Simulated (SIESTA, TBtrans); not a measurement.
# 1 layer of Pt in Fe(100), on the host's in-plane sites: electron transport, first of a series, part 3 of 4

Aim: the trend of the conductance over a series that starts from 1 layer of Pt in Fe(100), on the host's in-plane sites. The current runs along the third cell vector; the first and last atoms are layers of the leads.

SIESTA 5.4.2 and TBtrans 5.4.2; PBE, numerical atomic orbitals (SZP), PseudoDojo norm-conserving files converted to PSML; Green functions with half-infinite leads (the session's first sound run).

So far, conductance (G₀): step 4 (T(E) at 0 V, 18 atoms, case layers 1) 0.604; step 6 (2 layers of Pt in Fe(100), on the host's in-plane sites, case …) 0.470.

## 7. Self-consistent junction, 0 V, 20 atoms, case layers 3

This step: PBE, numerical atomic orbitals (SZP), PseudoDojo norm-conserving files converted to PSML; periodic run of the junction (SIESTA 5.4.2).

System of this step: 3 layers of Pt in Fe(100), on the host's in-plane sites. The cell holds 20 atoms: 17 Fe and 3 Pt. Its edges and angles: a = 2.830 Å, b = 2.830 Å, c = 29.914 Å, α = 90.0°, β = 90.0°, γ = 90.0°. Regions: left electrode layer, 6 atoms (6 Fe); scattering region, 8 atoms (5 Fe and 3 Pt); right electrode layer, 6 atoms (6 Fe). The structure's axis is c.

Changed here: layers 3.

The input, DEV.fdf:

```
SystemLabel DEV
NumberOfAtoms 20
NumberOfSpecies 2
%block ChemicalSpeciesLabel
  1 26 Fe
  2 78 Pt
%endblock ChemicalSpeciesLabel
LatticeConstant 1.0 Ang
%block LatticeVectors
  2.830000 0.000000 0.000000
  0.000000 2.830000 0.000000
  0.000000 0.000000 29.914491
%endblock LatticeVectors
AtomicCoordinatesFormat Ang
%block AtomicCoordinatesAndAtomicSpecies
  0.000000 0.000000 0.707500 1
  1.415000 1.415000 2.122500 1
  0.000000 0.000000 3.537500 1
  1.415000 1.415000 4.952500 1
  0.000000 0.000000 6.367500 1
  1.415000 1.415000 7.782500 1
  0.000000 0.000000 9.197500 1
  1.415000 1.415000 10.612500 1
  0.000000 0.000000 12.296582 2
  1.415000 1.415000 14.249746 2
  0.000000 0.000000 16.202909 2
  1.415000 1.415000 17.886991 1
  0.000000 0.000000 19.301991 1
  1.415000 1.415000 20.716991 1
  0.000000 0.000000 22.131991 1
  1.415000 1.415000 23.546991 1
  0.000000 0.000000 24.961991 1
  1.415000 1.415000 26.376991 1
  0.000000 0.000000 27.791991 1
  1.415000 1.415000 29.206991 1
%endblock AtomicCoordinatesAndAtomicSpecies
%block DM.InitSpin
  1 2.50
  2 2.50
  3 2.50
  4 2.50
  5 2.50
  6 2.50
  7 2.50
  8 2.50
  12 2.50
  13 2.50
  14 2.50
  15 2.50
  16 2.50
  17 2.50
  18 2.50
  19 2.50
  20 2.50
%endblock DM.InitSpin
XC.Functional GGA
XC.Authors PBE
PAO.BasisSize SZP
PAO.EnergyShift 0.01 Ry
PAO.SplitNorm 0.15
Mesh.Cutoff 300 Ry
ElectronicTemperature 300 K
Spin polarized
MaxSCFIterations 200
SCF.MustConverge true
SCF.DM.Tolerance 0.0001
SCF.H.Tolerance 0.001 eV
SCF.Mixer.Method Pulay
SCF.Mixer.Weight 0.05
SCF.Mixer.History 10
WriteMullikenPop 1
%block kgrid.MonkhorstPack
  10 0 0 0.0
  0 10 0 0.0
  0 0 2 0.0
%endblock kgrid.MonkhorstPack
%block TS.Elecs
  Left
  Right
%endblock TS.Elecs
%block TS.Elec.Left
  HS ELEC.TSHS
  DM-init bulk
  chemical-potential Left
  semi-inf-direction -A3
  electrode-position 1
  bulk true
  Eta 0.0001 eV
  Out-of-core true
  tbt.Out-of-core false
%endblock TS.Elec.Left
%block TS.Elec.Right
  HS ELEC.TSHS
  DM-init bulk
  chemical-potential Right
  semi-inf-direction +A3
  electrode-position end -1
  bulk true
  Eta 0.0001 eV
  Out-of-core true
  tbt.Out-of-core false
%endblock TS.Elec.Right
%block TS.ChemPots
  Left
  Right
%endblock TS.ChemPots
%block TS.ChemPot.Left
  mu V/2
  contour.eq
    begin
      C-Left
      T-Left
    end
%endblock TS.ChemPot.Left
%block TS.Contour.C-Left
  part circle
  from -120.0 eV + V/2 to -10 kT + V/2
  points 40
  method g-legendre
%endblock TS.Contour.C-Left
%block TS.Contour.T-Left
  part tail
  from prev to inf
  points 10
  method g-fermi
%endblock TS.Contour.T-Left
%block TS.ChemPot.Right
  mu -V/2
  contour.eq
    begin
      C-Right
      T-Right
    end
%endblock TS.ChemPot.Right
%block TS.Contour.C-Right
  part circle
  from -120.0 eV - V/2 to -10 kT - V/2
  points 40
  method g-legendre
%endblock TS.Contour.C-Right
%block TS.Contour.T-Right
  part tail
  from prev to inf
  points 10
  method g-fermi
%endblock TS.Contour.T-Right
TS.Elecs.Neglect.Principal true
TS.Contours.Eq.Pole 2.5 eV
%block TS.Contours.nEq
  neq
%endblock TS.Contours.nEq
%block TS.Contour.nEq.neq
  part line
  from -|V|/2 - 5 kT to |V|/2 + 5 kT
  delta 0.02 eV
  method mid-rule
%endblock TS.Contour.nEq.neq
Diag.ParallelOverK true
SaveElectrostaticPotential true
DM.UseSaveDM true
SolutionMethod diagon
TS.HS.Save true
```

Command:

```sh
> OMP_NUM_THREADS=1 mpirun -n 4 siesta DEV.fdf > s2.scf0.out
```

Output:

```text
[...]
initatomlists: Number of atoms, orbitals, and projectors:     20   260   402
siesta: k-grid: Number of k-points = 116
Attempting to read DM from file... Failed...
InitMesh: MESH = 30 x 30 x 320 = 288000
[...]
iscf     Eharris(eV)        E_KS(eV)     FreeEng(eV)     dDmax    Ef(eV) dHmax(eV)
[...]
scf:   52   -68612.796566   -68612.796563   -68612.840581  0.000077 -3.688543  0.002128
   scf:   53   -68612.796569   -68612.796566   -68612.840581  0.000045 -3.688565  0.001647
   scf:   54   -68612.796568   -68612.796567   -68612.840582  0.000032 -3.688536  0.001453
   scf:   55   -68612.796575   -68612.796571   -68612.840582  0.000076 -3.688580  0.000930
[...]
SCF Convergence by DM+H criterion
max |DM_out - DM_in|         :     0.0000757020
max |H_out - H_in|      (eV) :     0.0009304800
SCF cycle converged after 55 iterations
siesta:         Total =  -68612.796571
siesta:         Fermi =      -3.688580
Job completed
```

Run time: 5.2 min. Hardware: 4 MPI ranks of Arm Neoverse V1, shared host; peak memory 0.93 GiB.

Mulliken moment by atom:

```
atom  Mulliken moment (μB)
 Fe1                  2.13
 Fe2                  2.15
 Fe3                  2.15
 Fe4                  2.12
 Fe5                  2.14
 Fe6                  2.22
 Fe7                  2.37
 Fe8                  2.96
 Pt9                  0.28
Pt10                  0.11
Pt11                  0.28
Fe12                  2.96
Fe13                  2.37
Fe14                  2.22
Fe15                  2.14
Fe16                  2.12
Fe17                  2.15
Fe18                  2.14
Fe19                  2.13
Fe20                  2.14
```

## 8. Transmission at zero bias, 20 atoms, case layers 3

This step: PBE, numerical atomic orbitals (SZP), PseudoDojo norm-conserving files converted to PSML; Hamiltonian of the periodic cell between leads' self-energies (TBtrans 5.4.2).

The input, TBT.fdf:

```
TS.Voltage 0 eV
TBT.HS DEV.TSHS
%block TBT.k
  18 0 0 0.0
  0 18 0 0.0
  0 0 1 0.0
%endblock TBT.k
%block TBT.Contour.line
  from -1.02 eV to 1.02 eV
  delta 0.04 eV
  method mid-rule
%endblock TBT.Contour.line
TBT.T.Bulk true
TBT.DOS.Gf true
TBT.T.Eig 0
TBT.Elecs.Eta 0.0001 eV
%include DEV.fdf
```

Command:

```sh
> OMP_NUM_THREADS=1 mpirun -n 4 tbtrans TBT.fdf > s2.tbt0.out
```

Output:

```text
[set-up: chosen lines alone; mixer, timer, moment and ruler lines and repeats of a warning are left out throughout]
                           *  WELCOME TO TBtrans  *
reinit: Reading from file TBT.fdf
reinit: System Label: DEV
tbt: Number of transport k-points = 164
tbt: Electronic temperature (reference)             =  300.0000 K
tbt: No applied bias
tbt:           >> Electrodes <<
tbt: >> Left
tbt:   Chemical shift                               =    0.000000 eV
tbt:   Electronic temperature                       =  300.000000 K
[...]
Left principal cell is perfect!
 Right principal cell is perfect!
Region (8): [A]-device
  [ 7 -- 14 ]
  [ 1 -- 6 ]
  [ 7 -- 10 ]
  [ 15 -- 20 ]
  [ 11 -- 14 ]
Region (2): [TRI] device region
tbt: [memory] sum of electrode and sparse: 6.190 MB
tbt: Estimated file size of DEV.TBT_UP.nc: 8.401 MB
[...]
Currents (ensure entire Fermi function window):
Left -> Right, V [V] / I [A]:  0.00000     V /  0.00000     A
Left -> Right, V [V] / P [W]:  0.00000     V /  0.00000     W
[...]
tbt: Estimated file size of DEV.TBT_DN.nc: 8.401 MB
[...]
Currents (ensure entire Fermi function window):
Left -> Right, V [V] / I [A]:  0.00000     V /  0.00000     A
Left -> Right, V [V] / P [W]:  0.00000     V /  0.00000     W
```

The job ended after 3.4 min (4 MPI ranks; peak memory 0.26 GiB).

Each spin. The transmission by energy, zero at the Fermi level:

```
energy (eV)     up    down
     -1.000  0.945   0.425
     -0.920   1.08   0.440
     -0.880   1.19   0.423
     -0.800   1.25   0.404
     -0.720   1.34   0.526
     -0.640   1.29   0.511
     -0.600   1.32   0.501
     -0.520   1.40   0.480
     -0.480   1.42   0.446
     -0.440   1.36   0.325
     -0.360   1.35   0.278
     -0.320   1.31   0.227
     -0.240   1.28   0.179
     -0.160   1.13   0.138
     -0.120   1.10  0.0988
     -0.040  0.981  0.0624
      0.000  0.911  0.0652
      0.040  0.857   0.108
      0.120  0.809   0.134
      0.160  0.811   0.144
      0.240  0.780   0.159
      0.320  0.778   0.127
      0.360  0.780   0.128
      0.440  0.789   0.137
      0.520  0.802   0.122
      0.600  0.821   0.145
      0.640  0.836   0.161
      0.720  0.859   0.212
      0.800  0.871   0.228
      0.880  0.879   0.283
      0.920  0.885   0.333
      1.000  0.881   0.429
```

The conductance is 0.499 G0, 17 % under that of the case layers 1. Per area that is a resistance of 0.00207 Ω µm².

## 9. The junction at zero bias, 20 atoms, case layers 4

This step: PBE, numerical atomic orbitals (SZP), PseudoDojo norm-conserving files converted to PSML; periodic run of the junction (SIESTA 5.4.2).

System of this step: 4 layers of Pt in Fe(100), on the host's in-plane sites. The cell holds 20 atoms: 16 Fe and 4 Pt. Its edges and angles: a = 2.830 Å, b = 2.830 Å, c = 30.453 Å, α = 90.0°, β = 90.0°, γ = 90.0°. Regions: left electrode layer, 6 atoms (6 Fe); scattering region, 8 atoms (4 Fe and 4 Pt); right electrode layer, 6 atoms (6 Fe). The structure's axis is c.

Changed here: layers 4.

DEV.fdf, as its differences from that of step 7:

```diff
@@ -11,3 +11,3 @@
   0.000000 2.830000 0.000000
-  0.000000 0.000000 29.914491
+  0.000000 0.000000 30.452655
 %endblock LatticeVectors
@@ -26,11 +26,11 @@
   0.000000 0.000000 16.202909 2
-  1.415000 1.415000 17.886991 1
-  0.000000 0.000000 19.301991 1
-  1.415000 1.415000 20.716991 1
-  0.000000 0.000000 22.131991 1
-  1.415000 1.415000 23.546991 1
-  0.000000 0.000000 24.961991 1
-  1.415000 1.415000 26.376991 1
-  0.000000 0.000000 27.791991 1
-  1.415000 1.415000 29.206991 1
+  1.415000 1.415000 18.156073 2
+  0.000000 0.000000 19.840155 1
+  1.415000 1.415000 21.255155 1
+  0.000000 0.000000 22.670155 1
+  1.415000 1.415000 24.085155 1
+  0.000000 0.000000 25.500155 1
+  1.415000 1.415000 26.915155 1
+  0.000000 0.000000 28.330155 1
+  1.415000 1.415000 29.745155 1
 %endblock AtomicCoordinatesAndAtomicSpecies
@@ -45,3 +45,2 @@
   8 2.50
-  12 2.50
   13 2.50
```

Command:

```sh
> OMP_NUM_THREADS=1 mpirun -n 4 siesta DEV.fdf > s3.scf0.out
```

Output:

```text
[...]
initatomlists: Number of atoms, orbitals, and projectors:     20   260   416
siesta: k-grid: Number of k-points = 116
Attempting to read DM from file... Failed...
InitMesh: MESH = 30 x 30 x 320 = 288000
[...]
iscf     Eharris(eV)        E_KS(eV)     FreeEng(eV)     dDmax    Ef(eV) dHmax(eV)
[...]
scf:   60   -68755.952715   -68755.952704   -68755.998477  0.000224 -3.563295  0.003297
   scf:   61   -68755.952687   -68755.952695   -68755.998481  0.000136 -3.563314  0.001634
   scf:   62   -68755.952692   -68755.952693   -68755.998482  0.000033 -3.563322  0.001452
   scf:   63   -68755.952685   -68755.952689   -68755.998482  0.000022 -3.563355  0.000980
[...]
SCF Convergence by DM+H criterion
max |DM_out - DM_in|         :     0.0000218017
max |H_out - H_in|      (eV) :     0.0009799959
SCF cycle converged after 63 iterations
siesta:         Total =  -68755.952689
siesta:         Fermi =      -3.563355
Job completed
```

Run time: 6 min. Hardware: 4 MPI ranks; peak memory 0.92 GiB.

Mulliken moment by atom:

```
atom  Mulliken moment (μB)
 Fe1                  2.13
 Fe2                  2.14
 Fe3                  2.15
 Fe4                  2.12
 Fe5                  2.15
 Fe6                  2.23
 Fe7                  2.37
 Fe8                  2.95
 Pt9                  0.26
Pt10                  0.01
Pt11                  0.01
Pt12                  0.26
Fe13                  2.95
Fe14                  2.37
Fe15                  2.23
Fe16                  2.15
Fe17                  2.12
Fe18                  2.15
Fe19                  2.14
Fe20                  2.13
```

## 10. Transmission at zero bias, 20 atoms, case layers 4

This step: PBE, numerical atomic orbitals (SZP), PseudoDojo norm-conserving files converted to PSML; Hamiltonian of the periodic cell between leads' self-energies (TBtrans 5.4.2).

TBT.fdf is that of step 8.

Command:

```sh
> OMP_NUM_THREADS=1 mpirun -n 4 tbtrans TBT.fdf > s3.tbt0.out
```

Output:

```text
[set-up: chosen lines alone; mixer, timer, moment and ruler lines and repeats of a warning are left out throughout]
                           *  WELCOME TO TBtrans  *
reinit: Reading from file TBT.fdf
reinit: System Label: DEV
tbt: Number of transport k-points = 164
tbt: Electronic temperature (reference)             =  300.0000 K
tbt: No applied bias
tbt:           >> Electrodes <<
tbt: >> Left
tbt:   Chemical shift                               =    0.000000 eV
tbt:   Electronic temperature                       =  300.000000 K
[...]
Left principal cell is perfect!
 Right principal cell is perfect!
Region (8): [A]-device
  [ 7 -- 14 ]
  [ 1 -- 6 ]
  [ 7 -- 10 ]
  [ 15 -- 20 ]
  [ 11 -- 14 ]
Region (3): [TRI] device region
tbt: [memory] sum of electrode and sparse: 6.129 MB
tbt: Estimated file size of DEV.TBT_UP.nc: 8.401 MB
[...]
Currents (ensure entire Fermi function window):
Left -> Right, V [V] / I [A]:  0.00000     V /  0.00000     A
Left -> Right, V [V] / P [W]:  0.00000     V /  0.00000     W
[...]
tbt: Estimated file size of DEV.TBT_DN.nc: 8.401 MB
[...]
Currents (ensure entire Fermi function window):
Left -> Right, V [V] / I [A]:  0.00000     V /  0.00000     A
Left -> Right, V [V] / P [W]:  0.00000     V /  0.00000     W
```

Run time: 3.3 min. Hardware: 4 MPI ranks; peak memory 0.26 GiB.

Each spin. The transmission by energy, zero at the Fermi level:

```
energy (eV)     up    down
     -1.000   1.01   0.321
     -0.960   1.09   0.311
     -0.880   1.20   0.380
     -0.840   1.26   0.439
     -0.800   1.24   0.385
     -0.720   1.21   0.366
     -0.680   1.17   0.333
     -0.640   1.13   0.291
     -0.560   1.25   0.257
     -0.520   1.22   0.232
     -0.440   1.09   0.212
     -0.400   1.03   0.144
     -0.360   1.06   0.157
     -0.280   1.09   0.199
     -0.240   1.09   0.153
     -0.200   1.13   0.141
     -0.120   1.11  0.0963
     -0.080   1.10   0.106
     -0.040   1.06  0.0991
      0.000   1.01  0.0730
      0.040  0.982  0.0890
      0.080  0.927  0.0659
      0.120  0.854  0.0550
      0.200  0.774  0.0984
      0.240  0.772   0.135
      0.280  0.760   0.152
      0.360  0.763   0.159
      0.400  0.769   0.151
      0.440  0.773   0.157
      0.520  0.791   0.154
      0.560  0.796   0.172
      0.640  0.801   0.199
      0.680  0.786   0.163
      0.720  0.819   0.212
      0.800  0.830   0.239
      0.840  0.844   0.269
      0.880  0.855   0.299
      0.960  0.868   0.350
      1.000  0.871   0.339
```

The conductance is 0.549 G0, 9.0 % under that of the case layers 1. Per area that is a resistance of 0.00188 Ω µm².

## 11. Self-consistent junction, 0 V, 22 atoms, case layers 5

This step: PBE, numerical atomic orbitals (SZP), PseudoDojo norm-conserving files converted to PSML; periodic run of the junction (SIESTA 5.4.2).

System of this step: 5 layers of Pt in Fe(100), on the host's in-plane sites. The cell holds 22 atoms: 17 Fe and 5 Pt. Cell: a = 2.830 Å, b = 2.830 Å, c = 33.821 Å, α = 90.0°, β = 90.0°, γ = 90.0°. Regions: left electrode layer, 6 atoms (6 Fe); scattering region, 10 atoms (5 Fe and 5 Pt); right electrode layer, 6 atoms (6 Fe). The structure's axis is c.

Changed here: layers 5.

DEV.fdf, as its differences from that of step 9:

```diff
@@ -1,3 +1,3 @@
 SystemLabel DEV
-NumberOfAtoms 20
+NumberOfAtoms 22
 NumberOfSpecies 2
@@ -11,3 +11,3 @@
   0.000000 2.830000 0.000000
-  0.000000 0.000000 30.452655
+  0.000000 0.000000 33.820819
 %endblock LatticeVectors
@@ -27,10 +27,12 @@
   1.415000 1.415000 18.156073 2
-  0.000000 0.000000 19.840155 1
-  1.415000 1.415000 21.255155 1
-  0.000000 0.000000 22.670155 1
-  1.415000 1.415000 24.085155 1
-  0.000000 0.000000 25.500155 1
-  1.415000 1.415000 26.915155 1
-  0.000000 0.000000 28.330155 1
-  1.415000 1.415000 29.745155 1
+  0.000000 0.000000 20.109237 2
+  1.415000 1.415000 21.793319 1
+  0.000000 0.000000 23.208319 1
+  1.415000 1.415000 24.623319 1
+  0.000000 0.000000 26.038319 1
+  1.415000 1.415000 27.453319 1
+  0.000000 0.000000 28.868319 1
+  1.415000 1.415000 30.283319 1
+  0.000000 0.000000 31.698319 1
+  1.415000 1.415000 33.113319 1
 %endblock AtomicCoordinatesAndAtomicSpecies
@@ -45,3 +47,2 @@
   8 2.50
-  13 2.50
   14 2.50
@@ -53,2 +54,4 @@
   20 2.50
+  21 2.50
+  22 2.50
 %endblock DM.InitSpin
```

Command:

```sh
> OMP_NUM_THREADS=1 mpirun -n 4 siesta DEV.fdf > s4.scf0.out
```

Output:

```text
[...]
initatomlists: Number of atoms, orbitals, and projectors:     22   286   466
siesta: k-grid: Number of k-points = 116
Attempting to read DM from file... Failed...
InitMesh: MESH = 30 x 30 x 360 = 324000
[...]
iscf     Eharris(eV)        E_KS(eV)     FreeEng(eV)     dDmax    Ef(eV) dHmax(eV)
[...]
scf:   67   -75717.391716   -75717.391710   -75717.446100  0.000060 -3.499815  0.001330
   scf:   68   -75717.391732   -75717.391721   -75717.446102  0.000127 -3.499757  0.001303
   scf:   69   -75717.391744   -75717.391732   -75717.446103  0.000143 -3.499691  0.001142
   scf:   70   -75717.391728   -75717.391730   -75717.446103  0.000028 -3.499716  0.000844
[...]
SCF Convergence by DM+H criterion
max |DM_out - DM_in|         :     0.0000277840
max |H_out - H_in|      (eV) :     0.0008441858
SCF cycle converged after 70 iterations
siesta:         Total =  -75717.391730
siesta:         Fermi =      -3.499716
Job completed
```

It took 8.3 min on 4 MPI ranks; peak memory 0.96 GiB.

Mulliken moment by atom:

```
atom  Mulliken moment (μB)
 Fe1                  2.13
 Fe2                  2.14
 Fe3                  2.15
 Fe4                  2.12
 Fe5                  2.15
 Fe6                  2.23
 Fe7                  2.37
 Fe8                  2.94
 Pt9                  0.27
Pt10                  0.01
Pt11                  0.00
Pt12                  0.01
Pt13                  0.27
Fe14                  2.94
Fe15                  2.37
Fe16                  2.23
Fe17                  2.15
Fe18                  2.12
Fe19                  2.15
Fe20                  2.14
Fe21                  2.13
Fe22                  2.14
```

## 12. Transmission at zero bias, 22 atoms, case layers 5

This step: PBE, numerical atomic orbitals (SZP), PseudoDojo norm-conserving files converted to PSML; Hamiltonian of the periodic cell between leads' self-energies (TBtrans 5.4.2).

TBT.fdf is that of step 10.

Command:

```sh
> OMP_NUM_THREADS=1 mpirun -n 4 tbtrans TBT.fdf > s4.tbt0.out
```

Output:

```text
[set-up: chosen lines alone; mixer, timer, moment and ruler lines and repeats of a warning are left out throughout]
                           *  WELCOME TO TBtrans  *
reinit: Reading from file TBT.fdf
reinit: System Label: DEV
tbt: Number of transport k-points = 164
tbt: Electronic temperature (reference)             =  300.0000 K
tbt: No applied bias
tbt:           >> Electrodes <<
tbt: >> Left
tbt:   Chemical shift                               =    0.000000 eV
tbt:   Electronic temperature                       =  300.000000 K
[...]
Left principal cell is perfect!
 Right principal cell is perfect!
Region (10): [A]-device
  [ 7 -- 16 ]
  [ 1 -- 6 ]
  [ 7 -- 10 ]
  [ 17 -- 22 ]
  [ 13 -- 16 ]
Region (3): [TRI] device region
tbt: [memory] sum of electrode and sparse: 6.530 MB
tbt: Estimated file size of DEV.TBT_UP.nc: 9.230 MB
[...]
Currents (ensure entire Fermi function window):
Left -> Right, V [V] / I [A]:  0.00000     V /  0.00000     A
Left -> Right, V [V] / P [W]:  0.00000     V /  0.00000     W
[...]
tbt: Estimated file size of DEV.TBT_DN.nc: 9.230 MB
[...]
Currents (ensure entire Fermi function window):
Left -> Right, V [V] / I [A]:  0.00000     V /  0.00000     A
Left -> Right, V [V] / P [W]:  0.00000     V /  0.00000     W
```

Run time: 3.4 min. Hardware: 4 MPI ranks; peak memory 0.26 GiB.

Each spin. Transmission against energy, zero at the Fermi level:

```
energy (eV)     up    down
     -1.000  0.928   0.429
     -0.960   1.02   0.495
     -0.880   1.21   0.361
     -0.840   1.29   0.348
     -0.800   1.30   0.322
     -0.720   1.32   0.291
     -0.680   1.30   0.285
     -0.640   1.26   0.270
     -0.560   1.26   0.294
     -0.520   1.23   0.321
     -0.440   1.10   0.196
     -0.400   1.02   0.187
     -0.360  1.000   0.141
     -0.280   1.01   0.146
     -0.240   1.01   0.164
     -0.200  0.964   0.135
     -0.120   1.05   0.139
     -0.080  0.985   0.139
     -0.040  0.992  0.0984
      0.000  0.974   0.117
      0.040  0.936   0.138
      0.080  0.935   0.146
      0.120  0.948   0.102
      0.200  0.799   0.152
      0.240  0.758   0.147
      0.280  0.746   0.130
      0.360  0.744   0.129
      0.400  0.751   0.125
      0.440  0.757   0.142
      0.520  0.777   0.149
      0.560  0.784   0.154
      0.640  0.798   0.173
      0.680  0.806   0.199
      0.720  0.805   0.225
      0.800  0.784   0.254
      0.840  0.813   0.244
      0.880  0.823   0.274
      0.960  0.840   0.349
      1.000  0.847   0.375
```

The conductance is 0.545 G0, 9.8 % under that of the case layers 1. Per area that is a resistance of 0.00190 Ω µm².

(Continued in part 4 of 4.)

[Logs are printed without paths, hosts, clocks, repeated set-up lines and the standing remarks that a program may print on its own settings, such as how far it seeks lower states.]

[Hosts, paths, dates, database ids (printed as entryN), source tags and the programs' standing remarks are cut or masked in the printed files.]

[The hand estimate by Mott's formula is printed only where it lies within 25 % of the full integral.]
